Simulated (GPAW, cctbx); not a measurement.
# By hand: from a DFT structure factor to an extinction distance in AlN

AlN, Fm-3m (no. 225), a = 4.0788 Å, b = 4.0788 Å, c = 4.0788 Å, α = 90.00°, β = 90.00°, γ = 90.00°.

```
atom  mult.    x  y  z
 Al1      4    0  0  0
  N1      4  1/2  0  0
```

The structure was built from the rock-salt structure type, with a starting volume within about 10 % of a database entry's, and then relaxed; it need not be the stable form.

A DFT run (GPAW, PBE, 550 eV, 8×8×8 k-points, Fermi–Dirac width 0.05 eV) gives the static X-ray structure factor of 111 as 16.974 e for the conventional cell; superposed free atoms give 18.499 e. **Problem.** Find the Fourier component V of the crystal potential and the two-beam extinction distance at 120 kV in both cases.

## 1. Geometry

The cell volume is Ω = 67.86 Å³ and d(111) = 2.3549 Å, so g = 1/d = 0.4246 Å⁻¹.

## 2. The nuclei

Electrons feel nuclei as well as electrons, so the nuclear charges are summed with the same phases.

Phase sums Σ exp(2πi h·x), turned so that the total is real and positive: Al +4.000, N -4.000. Then F_Z = 13 × (+4.000) + 7 × (-4.000) = 24.00 e. The electron term has the same sign for this reflection.

## 3. Mott–Bethe

Poisson's equation, term by term, gives V = (e/4πε₀)(F_Z − F)/(πΩg²), with e/4πε₀ = 14.3996 V Å.

The prefactor is 14.3996 × 2.3549²/(π × 67.86) = 0.37458 V per electron. Free atoms: (24.00 − 18.499) × 0.37458 = 2.061 V. Crystal: (24.00 − 16.974) × 0.37458 = 2.632 V. F changes by -8.24 % and V by +27.7 %: the same 1.52 e is measured against F_Z − F = 5.5 e in place of F = 18.5 e.

## 4. Extinction distance

In the two-beam case ξ = 1/(λU) with U = 2γm₀eV/h², that is ξ = 150.41 V Å²/(γλV).

At 120 kV, λ = 0.03349 Å and γ = 1.2348. Free atoms: ξ = 1765 Å. Crystal: ξ = 1382 Å. The thickness fringes go as sin²(πt/ξ), so the two patterns slip by a quarter of a period when t|1/ξ₁ − 1/ξ₀| = 1/4, at t ≈ 159 nm. Thermal motion, absorption and many-beam coupling, left out here, change a real pattern.

## 5. Answer

V(111) is 2.63 V against 2.06 V, and ξ is 1382 against 1765 Å. Limits: static atoms, two beams.

Run times and hardware (AlN), on shared hosts:

| program | run | level | atoms | k-mesh | cutoff | hardware | wall time |
| --- | --- | --- | --- | --- | --- | --- | --- |
| GPAW | relaxation | PBE | 2 | 6×6×6 | 900 eV | 4 MPI ranks of Arm Neoverse V1 | 6.4 s |
| GPAW | SCF and density | PBE | 2 | 8×8×8 | 550 eV | 4 MPI ranks of Arm Neoverse V1 | 4.2 s |
| cctbx | structure factors | – | – | – | – | 1 thread of Arm Neoverse V1 | 0.28 s |

Each time is that of one step. Some steps read the files of earlier runs, which need not all be listed here.

[Outputs are excerpts: Python notices, other lines and further rows are left out; steps that failed or that the build refused (PBEsol, TPSS) are not shown.]

[Logs are printed without paths, hosts, clocks, repeated set-up lines and the standing remarks that a program may print on its own settings, such as how far it seeks lower states.]
